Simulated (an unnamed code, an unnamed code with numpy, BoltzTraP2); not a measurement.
# Band extrema and thermoelectric coefficients of Na3SeF (invented, antiperovskite type), part 2 of 3

How do electrons and holes move in Na3SeF (invented, antiperovskite type)? Find the band edges, their curvature and the transport coefficients against doping.

unnamed code; DFT LDA, scalar-relativistic, plane waves, PAW.

So far, gap on the ground-state mesh (eV): step 2 (a first look on a coarse mesh) 1.52; step 3 (relaxing cell and atoms, k-mesh 6×6×6, smearing width 0.02 eV) 2.33. The relaxed cell has a = 5.242 Å (conventional setting).

### 5. Tight relaxation

The runs that follow take small differences, which need a base closer to rest than an ordinary relaxation gives.

input.yaml

```yaml
crystal:
  lattice:
    - [5.2419783621, 0.0, 0.0]
    - [0.0, 5.2419783621, 0.0]
    - [0.0, 0.0, 5.2419783621]
  atoms:
    - { symbol: F, position: [0.0, 0.0, 0.0] }
    - { symbol: Se, position: [0.5, 0.5, 0.5] }
    - { symbol: Na, position: [0.5, 0.5, 0.0] }
    - { symbol: Na, position: [0.5, 0.0, 0.5] }
    - { symbol: Na, position: [0.0, 0.5, 0.5] }
kpoints:
  mp_grid: { grid: [6, 6, 6] }
hamiltonian:
  xc: lda
scf:
  occupations: { method: fixed }
output:
  forces: true
  stress: true
  eigenvalues: true
  write_density: true
  write_potential: true
  elf: true
  volumetric_format: npy
relax:
  adjacent_minimum: "off"
  f_tol: 0.001
  max_steps: 60
  cell: { stress_tol: 0.01 }
```

Started as:

```
$ dft run input.yaml --threads 4 --pin off --max-ram 9216MiB --backend cpu --events-out ev --progress --plain --runs-dir out
```

Numbers of over 12 decimals in the logs are rounded to 6 here.

Log:

```text
[...]
Crystal: 5 atoms, lattice volume = 144.041 Å³
Basis set: ecut = 420 eV, 2801 PW (Γ)
Bands: 30, of which v1, the nominal top of the filled ones, is band 25 counted from 1 (24 counted from 0)
Symmetry: 48 space group operations
[...]
k-points: 20 of 216
[...]
SCF iter   1: F=—  HF=-10579.866314 eV  |F-HF|=—  |Δ(HF+E_count)|=         —  Δρ=1.15e-2  dr2=1.70e-1  ethr=1.77e-3  ⟨swp⟩=5.0  Hψ=2365  notcnv=0  defer=51
[...]
SCF iter   8: F=-10579.821442 eV  HF=-10579.821442 eV  |F-HF|=2.15e-8  |Δ(HF+E_count)|=   2.42e-7  Δρ=4.55e-6  dr2=2.92e-8  ethr=2.00e-10  ⟨swp⟩=13.2  Hψ=4658  notcnv=0
SCF 1 converged in 8 iterations: F = -10579.821442 eV  dr2 = 2.92e-8
  Residual-converged pass: ⟨swp⟩=1.0  Hψ=680  notcnv=0  max |occ|·‖R‖ = 7.0e-9 eV (tolerance 1.0e-8 eV)  dr2=2.92e-8  dr2_onsite=4.31e-9  max |Δocc| = 0.0e0
[...]
relax step   1: F+E_penalty+E_count = -10579.82144242 eV  Δ(F+E_penalty+E_count) = +0.000e0 eV  max|allowed force component| = 3.438e-29 eV/Å  Δτ_max = 0.0000 Å  P = +0.003 GPa  Ω = 144.041 Å³  (8 SCF iters, dr2 threshold 1.00e-7 eV, accepted)
[...]
SCF iter   6: F=-10579.821442 eV  HF=-10579.821442 eV  |F-HF|=0.00e0  |Δ(HF+E_count)|=  1.27e-11  Δρ=2.37e-8  dr2=8.21e-13  ethr=1.00e-12  ⟨swp⟩=10.7  Hψ=3020  notcnv=0
SCF 2 converged in 6 iterations: F = -10579.821442 eV  dr2 = 8.21e-13
relax step   2: F+E_penalty+E_count = -10579.82144244 eV  Δ(F+E_penalty+E_count) = -1.918e-8 eV  max|allowed force component| = 3.726e-29 eV/Å  Δτ_max = 0.0000 Å  P = +0.003 GPa  Ω = 144.041 Å³  stress off target by 3.06e-3 GPa  SCF on the basis re-selected at this cell (its energy is not comparable with the rows above)  (6 SCF iters)
[...]
SCF converged after 6 iterations
Free energy (F): -10579.821442 eV
[...]
Internal energy: -10579.821442 eV  (E = F + TS)
E sigma→0 (E₀):  -10579.821442 eV
Fermi energy:    -0.051898 eV
[...]
--- Stress (GPa, compression-positive) ---
        0.003061       0.000000       0.000000
        0.000000       0.003061       0.000000
        0.000000       0.000000       0.003061
  P = ⅓ Tr σ = 0.0031 GPa (0.031 kbar)
--- Band table (eV; the first three rows and the last of 20) ---
  k-point 0: bands = [... 21 lower, -0.5458, -0.0519, -0.0519, -0.0519, 2.2807, 5.7082, 5.7082, 8.4823, ... 1 higher]
  k-point 1: bands = [... 21 lower, -0.5113, -0.1958, -0.0809, -0.0809, 2.6230, 5.7331, 5.8619, 7.6854, ... 1 higher]
  k-point 2: bands = [... 21 lower, -0.4190, -0.3467, -0.1612, -0.1612, 3.3600, 5.3659, 6.3169, 7.0956, ... 1 higher]
  k-point 19: bands = [... 21 lower, -0.9016, -0.3468, -0.3468, -0.3468, 5.0155, 5.0155, 5.0155, 7.5410, ... 1 higher]
--- Relaxed structure (1 steps of the walk, 1 accepted, 1 SCFs on fresh bases) ---
[...]
cell:  # Å, volume = 144.0408 Å³
    - [5.2419783621, 0.0, 0.0]
    - [0.0, 5.2419783621, 0.0]
    - [0.0, 0.0, 5.2419783621]
  atoms:
    - { symbol: F, position: [0.0, 0.0, 0.0] }
    - { symbol: Se, position: [0.5, 0.5, 0.5] }
    - { symbol: Na, position: [0.5, 0.5, 0.0] }
    - { symbol: Na, position: [0.5, 0.0, 0.5] }
    - { symbol: Na, position: [0.0, 0.5, 0.5] }
```

Run time: 2.6 s. Hardware: 4 threads of Arm Neoverse V2, shared host; peak memory 0.45 GiB; 9.3 s of CPU time.

Little changed from the start: no atom moved by 0.005 Å and no cell edge by 0.1 %.

ELF in the ac plane at fractional y = 0.500, with atoms of Se and Na within 0.2 Å of it. It is the smooth field of the valence electrons, not physical close to the nuclei.

Ten even steps from '0' (0.00) to '9' (0.80), each cell a mean:
```
00000565730000
00000145300000
00133211123200
00158888887300
41059999998203
76159976898137
36249942698155
56149954798146
63059999998215
10059999998300
00145544555300
00010012101100
00000366610000
00001653740000
```
Columns run along a (5.2 Å), rows up along c (5.2 Å). Atoms in or near the plane, at fractional coordinates: Se at (0.50, 0.50), Na at (0.50, 0.00), Na at (0.00, 0.50).

Electrostatic potential energy in the ac plane at fractional y = 0.500, with atoms of Se and Na within 0.2 Å of it. With pseudopotentials it is smooth inside the atoms' cores, unlike the true potential.

Values in eV, 14 rows by 14 columns, each cell a mean:
```
  5   5   4   3   0 -13 -47 -56 -31  -4   2   4   5   5
  5   5   4   4   2  -3 -12 -16  -7   0   3   4   5   5
  4   4   4   4   3   2   0   0   1   3   4   4   4   4
  1   2   3   4   4   3   0   0   1   3   4   4   3   2
 -6  -2   2   3   3  -4 -12 -14  -9   0   3   3   0  -4
-40 -18  -2   2  -2 -15 -14 -12 -16  -9   1   1  -7 -31
-61 -38  -5   1  -6 -16  -7  -4 -12 -14   0   0 -16 -56
-56 -29  -4   1  -4 -16 -10  -7 -14 -12   0   0 -12 -47
-18  -7   0   3   1 -10 -16 -16 -15  -4   3   2  -3 -13
 -1   1   3   4   4   1  -4  -6  -2   3   4   3   2   0
  3   3   4   4   4   3   1   1   2   3   4   4   4   3
  4   4   4   4   3   0  -4  -5  -2   2   3   4   4   4
  5   5   4   3   1  -7 -29 -38 -18  -2   2   4   5   5
  5   5   4   3  -1 -18 -56 -61 -40  -6   1   4   5   5
```
Columns run along a (5.2 Å; values clipped at the 3rd and 97th percentile), rows up along c (5.2 Å). Atoms in or near the plane, at fractional coordinates: Se at (0.50, 0.50), Na at (0.50, 0.00), Na at (0.00, 0.50).

Valence density in the ac plane at fractional y = 0.500, with atoms of Se and Na within 0.2 Å of it. It is the smooth field of the valence electrons, not physical close to the nuclei.

Values in e/Å³, 14 rows by 14 columns, each cell a mean:
```
 0  0  0  0  0  1  8 11  4  0  0  0  0  0
 0  0  0  0  0  0  1  1  1  0  0  0  0  0
 0  0  0  0  0  0  0  0  0  0  0  0  0  0
 0  0  0  0  0  0  0  0  0  0  0  0  0  0
 0  0  0  0  0  0  1  1  1  0  0  0  0  0
 6  2  0  0  0  1  5  8  3  1  0  0  1  4
16  5  0  0  1  3 18 28  8  1  0  0  1 11
12  4  0  0  0  2 11 18  5  1  0  0  1  8
 2  1  0  0  0  1  2  3  1  0  0  0  0  1
 0  0  0  0  0  0  0  1  0  0  0  0  0  0
 0  0  0  0  0  0  0  0  0  0  0  0  0  0
 0  0  0  0  0  0  0  0  0  0  0  0  0  0
 0  0  0  0  0  1  4  5  2  0  0  0  0  0
 0  0  0  0  0  2 12 16  6  0  0  0  0  0
```
Columns run along a (5.2 Å), rows up along c (5.2 Å). Atoms in or near the plane, at fractional coordinates: Se at (0.50, 0.50), Na at (0.50, 0.00), Na at (0.00, 0.50).

### 6. Bands over the whole zone

A mesh of 10×10×10 points at fixed density shows where the extrema lie and feeds the interpolation.

input.yaml, the sections that differ from step 5:

```yaml
kpoints:
  mp_grid: { grid: [6, 6, 6] }
  band_path:
    path:
      - [[0.0, 0.0, 0.0], [0.0, 0.5, 0.0], [0.5, 0.5, 0.0], [0.0, 0.0, 0.0], [0.5, 0.5, 0.5], [0.0, 0.5, 0.0]]
      - [[0.5, 0.5, 0.5], [0.5, 0.5, 0.0]]
    npoints: 8
scf:
  occupations: { method: gaussian, width: 0.01 }
  n_extra_bands: 11
output:
  eigenvalues: true
  boltztrap: { nscf_kmesh: [10, 10, 10] }
checkpoint:
  read: start.run
  write: ck
  compress: false
  write_wavefunctions: false
  write_every: 100000
# crystal, hamiltonian: as in step 5
# relax: removed
```

Log:

```text
[...]
Crystal: 5 atoms, lattice volume = 144.041 Å³
Basis set: ecut = 420 eV, 2801 PW (Γ)
Bands: 36, of which v1, the nominal top of the filled ones, is band 25 counted from 1 (24 counted from 0)
Symmetry: 48 space group operations
[...]
k-points: 20 of 216
[...]
Stability of the state it starts from, as read at its close in the unpolarized treatment: not read negative (Ritz values of 1 − χ₀K, real part plus size of imaginary part, from 1.0 to 3.1, by its mixing steps under the symmetry group of the SCF that read it)
[...]
SCF iter   1: F=—  HF=-10579.821442 eV  |F-HF|=—  |Δ(HF+E_count)|=         —  Δρ=2.06e-7  dr2=4.06e-11  ethr=2.23e-8  ⟨swp⟩=4.2  Hψ=5390  notcnv=0
eigensolver tolerance schedule: the retry pair's looser diagonalisation over-reported the residual by 274919.11 of it (diagonalisation noise at an unbounded share of the residual, at the tolerance the schedule requests for it); recorded, not acted on — ethr = c·dr2/N_el stays at c = 1.0e-1
[...]
SCF iter   2: F=-10579.821442 eV  HF=-10579.821442 eV  |F-HF|=1.46e-11  |Δ(HF+E_count)|=   3.06e-8  Δρ=1.27e-7  dr2=1.53e-11  ethr=1.00e-12  ⟨swp⟩=6.5  Hψ=2412  notcnv=0
SCF 1 converged in 2 iterations: F = -10579.821442 eV  dr2 = 1.53e-11
[...]
NSCF: frozen V_eff on 50 k-points
[...]
SCF converged after 2 iterations
Free energy (F): -10579.821442 eV
[...]
Internal energy: -10579.821442 eV  (E = F + TS)
E sigma→0 (E₀):  -10579.821442 eV
Fermi energy:    1.114420 eV
[...]
--- Band table (eV; the first three rows and the last of 20) ---
  k-point 0: bands = [... 21 lower, -0.5458, -0.0519, -0.0519, -0.0519, 2.2807, 5.7082, 5.7082, 8.4823, ... 7 higher]
  k-point 1: bands = [... 21 lower, -0.5113, -0.1958, -0.0809, -0.0809, 2.6230, 5.7331, 5.8619, 7.6854, ... 7 higher]
  k-point 2: bands = [... 21 lower, -0.4190, -0.3467, -0.1612, -0.1612, 3.3600, 5.3659, 6.3169, 7.0956, ... 7 higher]
  k-point 19: bands = [... 21 lower, -0.9016, -0.3468, -0.3468, -0.3468, 5.0155, 5.0155, 5.0155, 7.5410, ... 7 higher]
```

Elapsed: 3.8 s, on 4 threads; peak memory 0.43 GiB.

The electronic bands at the labelled points (eV, zero at the Fermi level of the run; v1 is the highest filled band, c1 the lowest empty one):

```tsv
point	v4	v3	v2	v1	c1	c2	c3	c4
Γ	-1.66	-1.17	-1.17	-1.17	1.17	4.59	4.59	7.37
halfway	-1.58	-1.40	-1.23	-1.23	1.85	4.51	4.94	6.23
X	-1.44	-1.44	-1.36	-1.36	2.84	3.71	5.77	5.77
halfway	-1.42	-1.35	-1.30	-1.28	3.37	3.43	5.03	5.76
M	-1.40	-1.35	-1.24	-1.24	3.10	4.19	4.97	4.97
halfway	-1.53	-1.41	-1.27	-1.21	2.39	4.38	4.87	5.99
Γ	-1.66	-1.17	-1.17	-1.17	1.17	4.59	4.59	7.37
halfway	-1.88	-1.31	-1.29	-1.29	2.85	4.63	4.63	5.06
R	-2.02	-1.46	-1.46	-1.46	3.90	3.90	3.90	6.43
halfway	-1.75	-1.41	-1.29	-1.27	3.53	3.90	4.38	5.37
X	-1.44	-1.44	-1.36	-1.36	2.84	3.71	5.77	5.77
jump to R	-2.02	-1.46	-1.46	-1.46	3.90	3.90	3.90	6.43
halfway	-1.73	-1.41	-1.33	-1.33	3.44	4.30	4.30	5.11
M	-1.40	-1.35	-1.24	-1.24	3.10	4.19	4.97	4.97
```

The path shows a direct gap of 2.33 eV (valence top at Γ, conduction bottom at Γ).

### 7. Effective masses

Central differences along 13 directions give the curvature at each extremum. Two step lengths are used, which the caption names.

input.yaml, the sections that differ from step 6:

```yaml
kpoints:
  mp_grid: { grid: [6, 6, 6] }
output:
  eigenvalues: true
  eigenstates:
    kpoints:
      - [0.0, 0.0, 0.0]
      - [0.006674294, 0.0, 0.0]
      - [0.0, 0.006674294, 0.0]
      - [0.0, 0.0, 0.006674294]
      - [0.004719439, 0.004719439, 0.0]
      - [0.004719439, -0.004719439, 0.0]
      - [0.004719439, 0.0, 0.004719439]
      - [0.004719439, 0.0, -0.004719439]
      [... 98 more points cut here ...]
# crystal, hamiltonian, scf, checkpoint: as in step 6
```

Log:

```text
[...]
Crystal: 5 atoms, lattice volume = 144.041 Å³
Basis set: ecut = 420 eV, 2801 PW (Γ)
Bands: 36, of which v1, the nominal top of the filled ones, is band 25 counted from 1 (24 counted from 0)
Symmetry: 48 space group operations
[...]
k-points: 20 of 216
[...]
SCF iter   2: F=-10579.821442 eV  HF=-10579.821442 eV  |F-HF|=1.46e-11  |Δ(HF+E_count)|=   3.06e-8  Δρ=1.27e-7  dr2=1.53e-11  ethr=1.00e-12  ⟨swp⟩=6.5  Hψ=2412  notcnv=0
SCF 1 converged in 2 iterations: F = -10579.821442 eV  dr2 = 1.53e-11
[...]
SCF converged after 2 iterations
Free energy (F): -10579.821442 eV
[...]
Internal energy: -10579.821442 eV  (E = F + TS)
E sigma→0 (E₀):  -10579.821442 eV
Fermi energy:    1.114420 eV
[...]
--- Band table (eV; the first three rows and the last of 20) ---
  k-point 0: bands = [... 21 lower, -0.5458, -0.0519, -0.0519, -0.0519, 2.2807, 5.7082, 5.7082, 8.4823, ... 7 higher]
  k-point 1: bands = [... 21 lower, -0.5113, -0.1958, -0.0809, -0.0809, 2.6230, 5.7331, 5.8619, 7.6854, ... 7 higher]
  k-point 2: bands = [... 21 lower, -0.4190, -0.3467, -0.1612, -0.1612, 3.3600, 5.3659, 6.3169, 7.0956, ... 7 higher]
  k-point 19: bands = [... 21 lower, -0.9016, -0.3468, -0.3468, -0.3468, 5.0155, 5.0155, 5.0155, 7.5410, ... 7 higher]
```

It took 4.7 s on 4 threads; peak memory 0.53 GiB; 18 s of CPU time.

This step gave:

| Property | Result |
| --- | --- |
| gap | 2.333 eV |
| least direct gap at the extrema | 2.333 eV |

Principal masses from central differences at 0.008 and 0.03 1/Å; none where several bands meet, where no mass tensor could be fitted or where the gap at the point is too small for a parabola. Band extrema:

```tsv
band	point	k1	k2	k3	valleys in the zone	degeneracy	E - E_VBM (eV)	direct gap there (eV)	m1 (m_e)	m2 (m_e)	m3 (m_e)	DOS mass of one valley (m_e)	conductivity mass (m_e)	non-parabolicity (1/eV)
conduction	Γ	0	0	0	1	1	2.333	2.333	0.392	0.392	0.392	0.392	0.392	-
valence	Γ	0	0	0	1	3	0	2.333	-	-	-	-	-	-
```

Cartesian directions of the cell. Directional masses, by row:

```tsv
band	point	branch from the edge	offset from the edge (eV)	m along 100 (m_e)	m along 010 (m_e)	m along 001 (m_e)	m along 110 (m_e)	m along 101 (m_e)	m along 011 (m_e)	m along 111 (m_e)
conduction	Γ	1	0	0.392	0.392	0.392	0.392	0.392	0.392	0.392
valence	Γ	1	0	4.89	4.89	4.89	7.99	7.99	7.99	6.84
valence	Γ	2	0	4.89	4.89	4.89	4.7	4.7	4.7	6.84
valence	Γ	3	0	0.739	0.739	0.739	0.693	0.693	0.693	0.688
```

The band alignment (eV, zero at the valence-band maximum):

```tsv
	energy (eV)
conduction Γ	2.33
valence Γ	0.00
valence Γ	0.00
valence Γ	0.00
```

The refined gap is 2.333 eV, within a few meV of the value on the ground-state mesh. The valence top is threefold here, which spin–orbit coupling would split.

### 8. Boltzmann transport at constant relaxation time

Boltzmann transport with one relaxation time: doping only moves the chemical potential, and τ drops out of the Seebeck and Hall coefficients.

This step: DFT LDA, scalar-relativistic, plane waves, PAW (unnamed code with numpy post-processing).

Numbers from this step:

| Property | Result |
| --- | --- |
| hole density-of-states mass at 300 K | 14.6 m_e, all valleys |
| electron density-of-states mass at 300 K | 0.392 m_e, all valleys; rough where light |
| gap used | 2.333 eV |

Rigid bands, constant relaxation time; rows that the mesh does not resolve are left out; x, y and z agree. Transport, by row, the first 40 of 48 rows:

```tsv
T (K)	doping (cm^-3, + holes)	mu - E_VBM (eV)	S x (uV/K)	sigma/tau x (1/(Ω m s))	kappa_e/tau x (W/(m K s))	S² sigma/tau x (W/(m K² s))	R_H, B along z (cm³/C)	Lorenz number (1e-8 V²/K²)	conductivity mass (m_e)	minority/majority carriers	mean S with tau ~ 1/DOS (uV/K)
300	-1.00e21	3.073	-14.3	4.77e19	3.47e14	9.71e9	-0.00624	2.43	0.591	3.30e-52	-4.9
300	-3.00e20	2.699	-29.5	1.71e19	1.23e14	1.49e10	-0.0208	2.4	0.494	2.10e-45	-13.7
300	-1.00e20	2.517	-57.4	6.26e18	4.34e13	2.06e10	-0.0623	2.31	0.45	7.20e-42	-33
300	-3.00e19	2.413	-112.8	1.99e18	1.26e13	2.53e10	-0.208	2.12	0.424	1.40e-39	-77.6
300	-1.00e19	2.359	-186.3	6.81e17	4.03e12	2.36e10	-0.625	1.97	0.414	3.30e-38	-143.1
300	-3.00e18	2.318	-281.2	2.07e17	1.17e12	1.63e10	-2.08	1.89	0.409	5.30e-37	-233.8
300	-1.00e18	2.287	-373.2	6.92e16	3.88e11	9.63e9	-6.25	1.87	0.407	5.30e-36	-324.4
300	-1.00e17	2.226	-570.4	6.93e15	3.86e10	2.25e9	-62.5	1.86	0.407	5.60e-34	-520.8
300	1.00e17	0.2468	1044	3.66e14	1.69e9	3.99e8	78.9	1.54	7.7	5.60e-34	968.5
300	1.00e18	0.1873	846	3.66e15	1.69e10	2.62e9	7.89	1.54	7.7	5.60e-36	770.1
300	3.00e18	0.1589	751.3	1.10e16	5.06e10	6.20e9	2.63	1.54	7.7	6.20e-37	675.5
300	1.00e19	0.1277	647.6	3.66e16	1.69e11	1.54e10	0.789	1.54	7.7	5.60e-38	571.8
300	3.00e19	0.0992	553.1	1.10e17	5.06e11	3.36e10	0.262	1.54	7.71	6.20e-39	477.4
300	1.00e20	0.0678	449.9	3.65e17	1.68e12	7.38e10	0.0783	1.53	7.73	5.50e-40	374.6
300	3.00e20	0.0384	356.8	1.08e18	4.98e12	1.38e11	0.0257	1.53	7.79	5.90e-41	282.5
300	1.00e21	0.0042	257.8	3.52e18	1.60e13	2.34e11	0.0073	1.51	8	4.70e-42	187.4
600	-1.00e21	3.069	-28.5	4.74e19	6.83e14	3.86e10	-0.00625	2.4	0.594	8.30e-26	-9.9
600	-3.00e20	2.693	-58	1.70e19	2.34e14	5.71e10	-0.0208	2.3	0.499	4.00e-22	-30.2
600	-1.00e20	2.505	-107.3	6.15e18	7.83e13	7.08e10	-0.0625	2.12	0.458	4.50e-20	-69.4
600	-3.00e19	2.386	-186.2	1.93e18	2.27e13	6.68e10	-0.208	1.97	0.439	1.50e-18	-140
600	-1.00e19	2.311	-272	6.53e17	7.42e12	4.83e10	-0.626	1.89	0.432	1.90e-17	-222.1
600	-3.00e18	2.242	-372.4	1.97e17	2.21e12	2.73e10	-2.09	1.87	0.429	2.40e-16	-321
600	-1.00e18	2.183	-466.1	6.58e16	7.34e11	1.43e10	-6.26	1.86	0.428	2.30e-15	-414.2
600	-1.00e17	2.063	-664.1	6.59e15	7.33e10	2.91e9	-62.6	1.85	0.428	2.30e-13	-611.9
600	1.00e17	0.5588	1110	2.62e14	1.54e9	3.23e8	55.6	0.979	10.7	2.30e-13	-
600	1.00e18	0.4397	911.3	2.62e15	1.54e10	2.18e9	5.56	0.979	10.7	2.30e-15	891.7
600	3.00e18	0.3829	816.6	7.87e15	4.62e10	5.25e9	1.85	0.979	10.7	2.60e-16	797
600	1.00e19	0.3206	712.9	2.62e16	1.54e11	1.33e10	0.555	0.979	10.7	2.30e-17	693.3
600	3.00e19	0.2638	618.2	7.87e16	4.62e11	3.01e10	0.185	0.979	10.7	2.60e-18	598.7
600	1.00e20	0.2013	514.5	2.62e17	1.54e12	6.93e10	0.0553	0.98	10.8	2.30e-19	495.4
600	3.00e20	0.1439	419.9	7.82e17	4.61e12	1.38e11	0.0182	0.982	10.8	2.50e-20	401.8
600	1.00e21	0.0796	316.4	2.57e18	1.53e13	2.57e11	0.00525	0.991	11	2.20e-21	301.9
900	-1.00e21	3.061	-42.6	4.71e19	9.91e14	8.54e10	-0.00626	2.34	0.599	6.40e-17	-15.5
900	-3.00e20	2.681	-84.8	1.67e19	3.29e14	1.20e11	-0.0209	2.19	0.506	2.90e-14	-47.7
900	-1.00e20	2.482	-147.4	6.00e18	1.09e14	1.30e11	-0.0627	2.02	0.47	1.10e-12	-101.7
900	-3.00e19	2.342	-235.8	1.86e18	3.20e13	1.04e11	-0.209	1.91	0.454	2.30e-11	-184.7
900	-1.00e19	2.243	-325.5	6.28e17	1.06e13	6.65e10	-0.627	1.87	0.449	2.50e-10	-272.2
900	-3.00e18	2.144	-427.4	1.89e17	3.15e12	3.46e10	-2.09	1.85	0.447	2.90e-9	-373.3
900	-1.00e18	2.058	-521.5	6.32e16	1.05e12	1.72e10	-6.27	1.85	0.446	2.70e-8	-467.2
900	-1.00e17	1.878	-719.7	6.32e15	1.05e11	3.27e9	-62.7	1.84	0.446	2.70e-6	-665.3
```

Mean of the diagonal. The Seebeck coefficient by p-type doping:

```tsv
p-type doping (cm^-3)	300 K (μV/K)	600 K (μV/K)	900 K (μV/K)
1.0e17	1044	1110	1140
1.0e18	846	911	942
3.0e18	751	817	847
1.0e19	648	713	743
3.0e19	553	618	648
1.0e20	450	514	545
3.0e20	357	420	450
1.0e21	258	316	346
```

The density of states has structure finer than the step of the table below, so its rows give means over 0.1 eV, whole bins alone (the curve runs from -1.5 to 3.82 eV). Peaks (eV: height): -1.04: 13.4, -0.18: 30.3, -0.12: 35.7, -0.08: 34.7.

Density of states against energy, zero at the valence-band maximum; means over each step:

```tsv
energy (eV)	density of states (states/eV/cell)
-1.2	0
-1.1	3.42
-1.0	10.7
-0.9	8.60
-0.8	6.47
-0.7	5.53
-0.6	5.58
-0.5	7.34
-0.4	6.92
-0.3	8.51
-0.2	24.0
-0.1	29.1
0.0	3.78
0.1	0
0.2	0
0.3	0
0.4	0
0.5	0
0.6	0
0.7	0
0.8	0
0.9	0
1.0	0
1.1	0
1.2	0
1.3	0
1.4	0
1.5	0
1.6	0
1.7	0
1.8	0
1.9	0
2.0	0
2.1	0
2.2	0
2.3	0.00435
2.4	0.0639
2.5	0.115
2.6	0.153
2.7	0.193
2.8	0.237
2.9	0.275
3.0	0.316
3.1	0.362
3.2	0.409
3.3	0.463
3.4	0.512
3.5	0.581
3.6	0.647
3.7	0.725
```

Settings: bands on 10×10×10 points, 416 star functions (5 a point), sums on 70×70×70; no shift of the gap.

The thermal density-of-states mass of electrons, 0.39 mₑ, agrees with 0.39 mₑ from the curvature and the valley count.

[end of part 2 of 3]

[Launcher and loader lines and one remark on files are left out of these logs.]

[Logs are printed without paths, hosts, clocks, repeated set-up lines and the standing remarks that a program may print on its own settings, such as how far it seeks lower states.]

[Hosts, paths, dates, database ids (printed as entryN), source tags and the programs' standing remarks are cut or masked in the printed files.]
